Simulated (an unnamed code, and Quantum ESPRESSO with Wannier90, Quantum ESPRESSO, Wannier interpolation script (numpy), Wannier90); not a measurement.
# Do two codes agree on the Hall response of 1T BiSCl monolayer?

The same cell of 1T BiSCl monolayer goes through two programs. Which numbers are robust?

Calculated with the unnamed code, and Quantum ESPRESSO with Wannier90; PBE, plane waves, spinors with spin–orbit coupling; Wannier interpolation.

## Step 1: The starting structure

The cell holds 3 atoms: 1 Bi, 1 S and 1 Cl. Its edges and angles: a = 3.451 Å, b = 3.451 Å, c = 15.900 Å, α = 90.0°, β = 90.0°, γ = 120.0°. own sheet built from covalent radii, 13 A of vacuum; start for a relaxation. Vacuum lies along c.

Structure file:

```cif
data_structure
_symmetry_space_group_name_H-M 'P 1'
_symmetry_Int_Tables_number 1
_cell_length_a 3.4506
_cell_length_b 3.4506
_cell_length_c 15.9000
_cell_angle_alpha 90.000
_cell_angle_beta 90.000
_cell_angle_gamma 120.000
_cell_volume 163.95
loop_
_atom_site_label
_atom_site_type_symbol
_atom_site_fract_x
_atom_site_fract_y
_atom_site_fract_z
_atom_site_occupancy
Bi1 Bi 0.00000 0.00000 0.49895 1
S2 S 0.33333 0.66667 0.59178 1
Cl3 Cl 0.66667 0.33333 0.40926 1
```

 

## Step 2: Coarse relaxation

The built sheet is only a guess, so atoms and in-plane cell are relaxed first, cheaply: no spin–orbit coupling and a coarse mesh. The height of the cell is held.

File input.yaml:

```yaml
crystal:
  lattice:
    - [3.45058, 0.0, 0.0]
    - [-1.72529, 2.98829, 0.0]
    - [0.0, 0.0, 15.9]
  atoms:
    - { symbol: Bi, position: [0.0, 0.0, 0.49895308] }
    - { symbol: S, position: [0.33333333, 0.66666667, 0.59178357] }
    - { symbol: Cl, position: [0.66666667, 0.33333333, 0.40926335] }
kpoints:
  mp_grid: { grid: [6, 6, 1] }
scf:
  occupations: { method: fermi_dirac, width: 0.05 }
  max_iter: 100
  lower_state_search: "off"
hamiltonian:
  xc: pbe
  pseudopotentials: { kind: paw, paw: { folder: soft_1 } }
relax:
  adjacent_minimum: "off"
  f_tol: 0.05
  max_steps: 40
  cell: { fix: [c, alpha, beta] }
```

Run with:

```console
> dft run input.yaml --threads 4 --pin off --max-ram 10240MiB --backend cpu --events-out ev --progress --plain --runs-dir out
```

Numbers of over 12 decimals in the logs are rounded to 6 here.

Log:

```text
Engine: dft, aarch64-unknown-linux-gnu
Pseudopotentials: kind: paw
Pseudopotential: Bi, paw, valence charge 15, recommended cutoff 420 eV (normal), soft_1/Bi.paw
Pseudopotential: S, paw, valence charge 6, recommended cutoff 420 eV (normal), soft_1/S.paw
Pseudopotential: Cl, paw, valence charge 7, recommended cutoff 420 eV (normal), soft_1/Cl.paw
Functional definition: PBE
[...]
F+E_penalty+E_count = -14382.74210659 eV   max|allowed force component| = 1.488e-2 eV/Å   (the final SCF, on the basis selected at the relaxed cell)
  cell:  # Å, volume = 227.5830 Å³
    - [4.065425, 2.2753846152807915e-17, 0]
    - [-2.032713, 3.520762, 0]
    - [0, 0, 15.9]
  atoms:
    - { symbol: Bi, position: [4.232494501961422e-18, 0, 0.507226] }
    - { symbol: S, position: [0.333333, 0.666667, 0.596587] }
    - { symbol: Cl, position: [0.666667, 0.333333, 0.396187] }
[key lines of the parts left out:]
SCF converged after 7 iterations
Free energy (F): -14382.742107 eV
Fermi energy:    -1.533649 eV
P = ⅓ Tr σ = 0.0169 GPa (0.169 kbar)
```

Wall time 6 s (4 threads of Arm Neoverse V2, shared host); peak memory 0.44 GiB.

Relaxation path:

```tsv
step	energy less that of the first step (eV)	largest force component (eV/Å)	pressure (GPa)	volume (Å³)
1	0.0000	7.0418	18.75	163.95
2	-2.2063	3.1953	10.11	171.67
3	-3.2767	1.0998	4.29	188.39
4	-3.6458	0.3793	1.70	206.10
5	-3.7510	0.1016	0.31	222.79
6	-3.7542	0.0232	0.01	225.34
7*	-3.7691	0.0236	0.12	225.34
8	-3.7704	0.0148	0.02	227.58
9*	-3.7704	0.0149	0.02	227.58
```

Relaxation steps marked * repeat the geometry before them on a plane-wave basis chosen anew for their cell, so energy and pressure can jump there.

The run keeps the 6 symmetry operations that it works with, so distortions that break them were not tested.

```tsv
cell as run	before	after	change
a (Å)	3.451	4.065	+17.8 %
b (Å)	3.451	4.065	+17.8 %
```

The atoms that moved most (Å, along periodic axes as changes of fractional coordinates times the final cell, across vacuum about the mean position):

```tsv
atom	dx	dy	dz	length
Cl3	0.000	0.000	-0.208	0.208
Bi1	0.000	0.000	0.132	0.132
S2	0.000	0.000	0.076	0.076
```

The relaxed structure:

```cif
data_structure
_symmetry_space_group_name_H-M 'P 1'
_symmetry_Int_Tables_number 1
_cell_length_a 4.0654
_cell_length_b 4.0654
_cell_length_c 15.9000
_cell_angle_alpha 90.000
_cell_angle_beta 90.000
_cell_angle_gamma 120.000
_cell_volume 227.58
loop_
_atom_site_label
_atom_site_type_symbol
_atom_site_fract_x
_atom_site_fract_y
_atom_site_fract_z
_atom_site_occupancy
Bi1 Bi 0.00000 0.00000 0.50723 1
S2 S 0.33333 0.66667 0.59659 1
Cl3 Cl 0.66667 0.33333 0.39619 1
```

## Step 3: Relaxation

A finer mesh and a tighter force limit carry the relaxation on; a new start also renews the basis for the changed cell.

input.yaml, the sections that differ from step 2:

```yaml
crystal:
  lattice:
    - [4.0654253142, 0.0, 0.0]
    - [-2.0327126571, 3.5207615993, 0.0]
    - [0.0, 0.0, 15.9]
  atoms:
    - { symbol: Bi, position: [0.0, 0.0, 0.5072264254] }
    - { symbol: S, position: [0.3333333333, 0.6666666667, 0.5965865672] }
    - { symbol: Cl, position: [0.6666666667, 0.3333333333, 0.3961870074] }
kpoints:
  mp_grid: { grid: [7, 7, 1] }
relax:
  adjacent_minimum: "off"
  f_tol: 0.01
  max_steps: 60
  cell: { fix: [c, alpha, beta] }
# scf, hamiltonian: as in step 2
```

Log:

```text
[...]
Crystal: 3 atoms, lattice volume = 227.583 Å³
Basis set: ecut = 420 eV, 4409 PW (Γ), exchange–correlation on 60×60×216 points (8 copies of the dense FFT grid, shifted against one another)
Bands: 18, of which v1, the nominal top of the filled ones, is band 14 counted from 1 (13 counted from 0)
Symmetry: 6 space group operations
[...]
k-points: 8 of 49 (time reversal used)
[...]
-0.000000       0.000000       0.002098
  P = ⅓ Tr σ = 0.0023 GPa (0.023 kbar)
--- Relaxed structure (3 steps of the walk, 3 accepted, 1 SCFs on fresh bases) ---
[...]
cell:  # Å, volume = 227.8345 Å³
    - [4.067671, 0.0, 0]
    - [-2.033836, 3.522707, 0]
    - [0, 0, 15.9]
  atoms:
    - { symbol: Bi, position: [0, 0, 0.507151] }
    - { symbol: S, position: [0.333333, 0.666667, 0.596545] }
    - { symbol: Cl, position: [0.666667, 0.333333, 0.396305] }
[key lines of the parts left out:]
SCF converged after 7 iterations
Free energy (F): -14382.742881 eV
Fermi energy:    -1.534009 eV
```

Wall time 3.1 s (4 threads); peak memory 0.45 GiB.

Little changed from the start: no atom moved by 0.005 Å and no cell edge by 0.1 %.

The relaxations use PAW potentials, the runs below norm-conserving ones.

## Step 4: SCF on spinors, the unnamed code

Without spin–orbit coupling the spin Hall conductivity of a non-magnetic crystal vanishes, so the run uses two-component states. It also sets the energy scale for the windows of the Wannier step. A path through the zone is solved too, as a test for the model.

File input.yaml:

```yaml
crystal:
  lattice:
    - [4.0676712237, 0.0, 0.0]
    - [-2.0338356118, 3.5227066139, 0.0]
    - [0.0, 0.0, 15.9]
  atoms:
    - { symbol: Bi, position: [0.0, 0.0, 0.5071505339] }
    - { symbol: S, position: [0.3333333333, 0.6666666667, 0.59654461] }
    - { symbol: Cl, position: [0.6666666667, 0.3333333333, 0.3963048561] }
kpoints:
  mp_grid: { grid: [6, 6, 1] }
  band_path:
    path:
      - [0.0, 0.0, 0.0]
      - [0.5, 0.0, 0.0]
      - [0.3333333333, 0.3333333333, 0.0]
      - [0.0, 0.0, 0.0]
    npoints: 15
scf:
  occupations: { method: fermi_dirac, width: 0.05 }
  n_extra_bands: 8
  max_iter: 120
  lower_state_search: "off"
hamiltonian:
  xc: pbe
  pseudopotentials: { kind: nc_fr }
magnetization:
  noncollinear: true
  spin_orbit: true
basis:
  ecutwfc: 720.0
output:
  write_bands: true
  eigenvalues: true
checkpoint:
  write: ck
```

Log:

```text
Warning: basis.ecutwfc = 720 eV is below the records' recommended 897.975746 eV, and the density's cutoff is lower with it unless basis.ecutrho_ratio is high enough to keep the records' density cutoff: compare with a run at a higher cutoff
[...]
k-point 0: bands = [... 24 lower, -3.3473, -3.3473, -2.7867, -2.7867, -1.2165, -1.2165, 0.6549, 0.6549, ... 4 higher]
  k-point 1: bands = [... 24 lower, -3.5169, -3.5070, -2.5173, -2.5079, -0.7339, -0.5356, 0.9908, 1.0699, ... 4 higher]
  k-point 2: bands = [... 24 lower, -3.6301, -3.6182, -2.9065, -2.8272, -0.1785, -0.0694, 1.5126, 1.6541, ... 4 higher]
  k-point 6: bands = [... 24 lower, -3.6325, -3.5669, -2.7257, -2.7196, 0.5835, 0.7714, 1.8391, 2.2858, ... 4 higher]
[key lines of the parts left out:]
SCF converged after 9 iterations
Magnetization: |M| = 0.0000 μB,  M = (+0.0000, +0.0000, +0.0000) μB
Free energy (F): -2969.866427 eV
Fermi energy:    -1.809855 eV
```

It took 34 s on 4 threads; peak memory 1.5 GiB.

This step gave:

```yaml
fermi_energy: -1.810 eV
gap_the_smaller_of_mesh_and_path: 1.227 eV
```

The run, held to time reversal, converged; its Fermi energy lies at -1.81 eV on this program's zero.

The cutoff lies under the one recommended for these potentials, to save time; total energies need not be converged at it.

## Step 5: Topological invariants

The run restarts from the converged density, follows the filled states over planes of the zone, and reads parities where the symmetry of the state allows it.

input.yaml, the sections that differ from step 4:

```yaml
kpoints:
  mp_grid: { grid: [6, 6, 1] }
checkpoint:
  read: ck
output:
  topological_invariants: true
# crystal, scf, hamiltonian, magnetization, basis: as in step 4
```

Log:

```text
[...]
Crystal: 3 atoms, lattice volume = 227.834 Å³
Basis set: ecut = 720 eV, 9963 PW (Γ)
Bands: 36, of which v1, the nominal top of the filled ones, is band 28 counted from 1 (27 counted from 0)
Symmetry: 6 space group operations + 6 with time reversal
[...]
k-points: 7 of 36 (time reversal used)
[...]
--- Topological invariants of the lowest 28 bands, as many as the electrons (of this functional, at the state reached) ---
  two sampled axes: the sheet's index is ν = 0
  bands 28 and 29 are separated throughout the plane, as estimated from the states at the SCF's k-points
  smallest direct gap kept (no minimum is searched for): 1.4345 eV, known to 7.7e-4 eV, at k = (0.0417, 0.0417, 0.0000) in reciprocal vectors
  plane       ν
  k3 = 0      0
[key lines of the parts left out:]
Converged-ψ floor refinement (derivative, response, wavefunction or occupation consumer): ⟨swp⟩=6.6  Hψ=2019  notcnv=0
SCF converged after 3 iterations
Magnetization: |M| = 0.0000 μB,  M = (+0.0000, +0.0000, +0.0000) μB
Free energy (F): -2969.866427 eV
Fermi energy:    -1.809850 eV
```

Elapsed: 25 s, on 4 threads; peak memory 1.4 GiB.

Planes of the zone:

```tsv
normal	place	result
b3	centre	ν = 0
```

The Z₂ index is 0: no edge states are protected by time reversal.

## Step 6: The Wannier set

The dense sums are done on a tight-binding model made from this coarse mesh. The frozen window covers the Fermi energy, where the model has to be best; the outer window reaches high to give the trial orbitals states to project on.

Trial orbitals: Bi 6s, Bi 6p, S 3s, S 3p, Cl 3s and Cl 3p (24 spinor functions). The windows are counted from -1.86 eV, midway between the highest filled and the lowest empty state of the run before: outer to 10.0 eV above it, frozen to 3.0 eV.

Changes to input.yaml since step 5:

```diff
@@ -26,3 +26,14 @@
   read: ck
+  post_process_only: true
 output:
-  topological_invariants: true
+  wannier:
+    kmesh: [4, 4, 1]
+    projections:
+      - { species: Bi, l: s, shell: 6 }
+      - { species: Bi, l: p, shell: 6 }
+      - { species: S, l: s, shell: 3 }
+      - { species: S, l: p, shell: 3 }
+      - { species: Cl, l: s, shell: 3 }
+      - { species: Cl, l: p, shell: 3 }
+    seedname: w
+    disentanglement: { window: [-16.85, 8.14], frozen_window: [-16.85, 1.18] }
```

Log:

```text
[...]
Crystal: 3 atoms, lattice volume = 227.834 Å³
Basis set: ecut = 720 eV, 9963 PW (Γ)
Bands: 36, of which v1, the nominal top of the filled ones, is band 28 counted from 1 (27 counted from 0)
Symmetry: 6 space group operations + 6 with time reversal
[...]
k-points: 7 of 36 (time reversal used)
Projection manifold: j_resolved (fully-relativistic pseudo-atomic orbitals)
[...]
--- Band table (eV; the first three rows and the last of 7) ---
  k-point 0: bands = [... 24 lower, -3.3473, -3.3473, -2.7867, -2.7867, -1.2165, -1.2165, 0.6549, 0.6549, ... 4 higher]
  k-point 1: bands = [... 24 lower, -3.5169, -3.5070, -2.5173, -2.5079, -0.7339, -0.5356, 0.9908, 1.0699, ... 4 higher]
  k-point 2: bands = [... 24 lower, -3.6301, -3.6182, -2.9065, -2.8272, -0.1785, -0.0694, 1.5126, 1.6541, ... 4 higher]
  k-point 6: bands = [... 24 lower, -3.6325, -3.5669, -2.7257, -2.7196, 0.5835, 0.7714, 1.8391, 2.2858, ... 4 higher]
[key lines of the parts left out:]
Magnetization: |M| = 0.0000 μB,  M = (+0.0000, +0.0000, +0.0000) μB
Free energy (F): -2969.866427 eV
Fermi energy:    -1.809855 eV
```

It took 31 s on 4 threads; peak memory 1.3 GiB; 2 min of CPU time.

The run warns that some states missed the solver's threshold; the test on the path below shows whether that reached the model.

The run wrote the overlaps, projections and energies for the next step.

## Step 7: Berry-phase sums

Now the model is summed over the zone. Several meshes show the convergence; the finer ones use the symmetry of the state to skip equivalent points.

A script picks the subspace from the projections, lowers the spread by a short descent, and takes spin and orbital operators from the orthonormalised projections. Pairs of states closer than 0.02 eV are damped in the spin and orbital sums (the key broadening serves the optics alone). Meshes are rounded to multiples of the Wannier mesh, and the results are averaged over the point group, which imposes its zeros and equalities. The tops of the windows are set anew from the energies on the Wannier mesh. The cell holds 15.9 Å along the normal, vacuum included. Logs give S/cm of that cell; tables and results give the sheet's conductance, and components with a current or field along the normal have no meaning.

File berry.in:

```
seed = w
model = projections
fermi_energy = -1.86325
temperature = 300
threads = 4
meshes = 48 48 1  100 100 1  148 148 1
reduce_mesh = true
outer_window = -16.85 8.04
frozen_window = -16.85 1.44
subspace_iterations = 15
spread_steps = 150
start = atomic
broadening = 0.1
plane = -0.5 -0.5 -0.0  1 0 0  0 1 0
plane_points = 61
bands_file = bands.tsv
path = 0 0 0  0.5 0 0  0.33333333 0.33333333 0  0 0 0
check_window = 2.11
```

Run with:

```console
> python berry.py berry.in
```

Log:

```text
Wannier interpolation of Berry-phase quantities

 bands 52, functions 24, k-points 16 (4 4 1), neighbours 8
 states in the outer window: 38 to 40; frozen: 20 to 22
 subspace: Omega_I = 25.9932 A^2 after 15 iterations; least singular value of the projections 6.33e-01; spread descent 150 steps; share on the trial orbitals 0.9952
 total spread 32.6812 A^2
   n      centre (A)                     spread (A^2)
   1   -0.0496    0.4885    7.6415     1.7767
   2   -0.0998    0.4841    7.6454     1.7829
   3   -0.0220    0.0985    8.7135     1.7492
   4   -0.0438    0.0967    8.7109     1.7561
   5    0.0920    0.0589    8.0593     2.5696
   6    0.1841    0.0639    8.0566     2.5360
[...]
sums are averaged over 12 operations of the point group (6 with time reversal)

 bands on the path within 2.11 eV of the Fermi level: miss against the run's own, r.m.s. 13.2 meV, largest 47 meV (655 levels)
 model ready after 2 s

 anomalous Hall conductivity at the Fermi level (S/cm)
   mesh            T = 0: yz          zx          xy    |  T: yz          zx          xy       seconds   points summed
   48   48    1          0.0         0.0         0.0  |         0.0         0.0         0.0       0.6      2304
  100  100    1          0.0         0.0         0.0  |         0.0         0.0         0.0       0.3      1040
  148  148    1          0.0         0.0         0.0  |         0.0         0.0         0.0       0.6      2128
 mesh 48 48 1: spin Hall z:xy x:yz y:zx      -3.3      -0.7       1.1; orbital      33.3      42.5      43.8; Nernst   0.000   0.000   0.000
 mesh 100 100 1: spin Hall z:xy x:yz y:zx      -3.4      -0.7       1.0; orbital      33.4      42.5      44.0; Nernst   0.000   0.000   0.000
 mesh 148 148 1: spin Hall z:xy x:yz y:zx      -3.4      -0.7       1.0; orbital      33.4      42.5      44.0; Nernst   0.000   0.000   0.000
 largest part removed by the averaging on the shifted mesh 48 48 1 (noise of model and mesh): ahc 0, shc 0, ohc 3

 at the Fermi level, T = 300 K: states below 18.000, density of states 0.000 /eV a cell
[...]
plasma energies xx yy zz (eV):    0.000    0.000    0.000
[...]
spin Hall conductivity ((hbar/e) S/cm); rows current, columns field
   x         0.8        0.0        0.0
             0.0       -0.8       -0.7
             0.0       -1.0        0.0
   y         0.0       -0.8        0.7
            -0.8        0.0        0.0
             1.0        0.0        0.0
   z         0.0       -3.4        0.0
             3.4        0.0        0.0
             0.0        0.0        0.0
 orbital (atom-centred) Hall conductivity ((hbar/e) S/cm); rows current, columns field
   x        -2.0        0.0        0.0
             0.0        2.0       42.5
             0.0      -44.0        0.0
   y         0.0        2.0      -42.5
             2.0        0.0        0.0
            44.0        0.0        0.0
   z         0.0       33.4        0.0
           -33.4        0.0        0.0
             0.0        0.0        0.0
[...]
curvature map on 61 x 61 points: largest |Omega| x y z (A^2)        1.7        1.8        2.7

 done after 4 s
```

The job ended after 4.7 s (4 threads; peak memory 0.11 GiB).

The model follows the run's bands within 2.11 eV of the Fermi energy to 13 meV r.m.s. and 47 meV at worst, inside the 50 and 400 meV that were set as limits.

On the meshes from coarse to fine the spin Hall component z:xy at 300 K reads -0.014, -0.014 and -0.014 (hbar/e) e²/h. The value is small.

T = 300 K, mesh [148, 148, 1]. Table of spin Hall conductivity, z:xy by shift of the Fermi energy, zero at the neutral filling:

shift of the Fermi energy (eV), spin Hall conductivity, z:xy ((hbar/e) e²/h) and a bar from the least value:
```
    -1.50      0.114 #####################
    -1.35     -0.012 #################
    -1.20     -0.537 ##
    -1.05     -0.621 
    -0.95     -0.567 ##
    -0.80     -0.039 ################
    -0.65      0.191 #######################
    -0.50     -0.001 ##################
    -0.35     -0.014 #################
    -0.20     -0.014 #################
    -0.05     -0.014 #################
     0.00     -0.014 #################
     0.05     -0.014 #################
     0.20     -0.014 #################
     0.35     -0.014 #################
     0.50     -0.015 #################
     0.65     -0.160 #############
     0.80     -0.205 ############
     0.95     -0.144 #############
     1.05     -0.085 ###############
     1.20      0.027 ##################
     1.35      0.179 #######################
     1.50      0.441 ##############################
```

## Step 8: Self-consistent run, Quantum ESPRESSO

The second program starts from the same cell.

File scf.in:

```
&control
  calculation = 'scf', prefix = 'w', outdir = './tmp', pseudo_dir = './pseudo'
/
&system
  ibrav = 0, nat = 3, ntyp = 3
  ecutwfc = 56
  occupations = 'smearing', smearing = 'fd', degauss = 0.003675
  nbnd = 37
  noncolin = .true., lspinorb = .true.
/
&electrons
  conv_thr = 1e-09, mixing_beta = 0.4, mixing_mode = 'plain', electron_maxstep = 100
/
CELL_PARAMETERS angstrom
 4.06767122 0.00000000 -0.00000000
 -2.03383561 3.52270661 0.00000000
 -0.00000000 0.00000000 15.90000000
ATOMIC_SPECIES
 Bi 1.0 Bi.upf
 S 1.0 S.upf
 Cl 1.0 Cl.upf
ATOMIC_POSITIONS crystal
 Bi 0.00000000 0.00000000 0.50715053
 S 0.33333333 0.66666667 0.59654461
 Cl 0.66666667 0.33333333 0.39630486
K_POINTS automatic
 6 6 1 0 0 0
```

Run with:

```console
> OMP_NUM_THREADS=1 mpirun -n 4 pw.x -nk 4 -in scf.in > scf.out
```

Log:

```text
[excerpt: banner, timings and solver notes left out]
Program PWSCF v.7.5 starts
     bravais-lattice index     =            0
     lattice parameter (alat)  =       7.6868  a.u.
     unit-cell volume          =    1537.5032 (a.u.)^3
     number of atoms/cell      =            3
     number of atomic types    =            3
     number of electrons       =        28.00
     number of Kohn-Sham states=           37
[...]
Called by electrons:
     Called by c_bands:
     Called by *egterg:
     Called by h_psi:
     General routines
     Parallel routines
=------------------------------------------------------------------------------=
   JOB DONE.
=------------------------------------------------------------------------------=
=------------------------------------------------------------------------------=
   JOB DONE.
=------------------------------------------------------------------------------=
[key lines of the parts left out:]
!    total energy              =    -218.78206586 Ry
the Fermi energy is    -1.8077 ev
convergence has been achieved in  12 iterations
```

Hardware: 4 MPI ranks.

Numbers from this step:

* Fermi energy: -1.808 eV

The run, held to time reversal, converged; its Fermi energy lies at -1.81 eV on this program's zero.

(Continued in part 2 of 2.)

[Logs and program files are shortened in this print: banners, set-up blocks, solver, clock and traceback lines can be left out without a mark of their own.]

[Logs are printed without paths, hosts, clocks, repeated set-up lines and the standing remarks that a program may print on its own settings, such as how far it seeks lower states.]

[Hosts, paths, dates, database ids (printed as entryN), source tags and the programs' standing remarks are cut or masked in the printed files.]

[Where a cell is said to come from a database of computed structures, the database is the Materials Project.]

[Lattice constants of own cells that a recipe calls measured were typed without a cited source.]
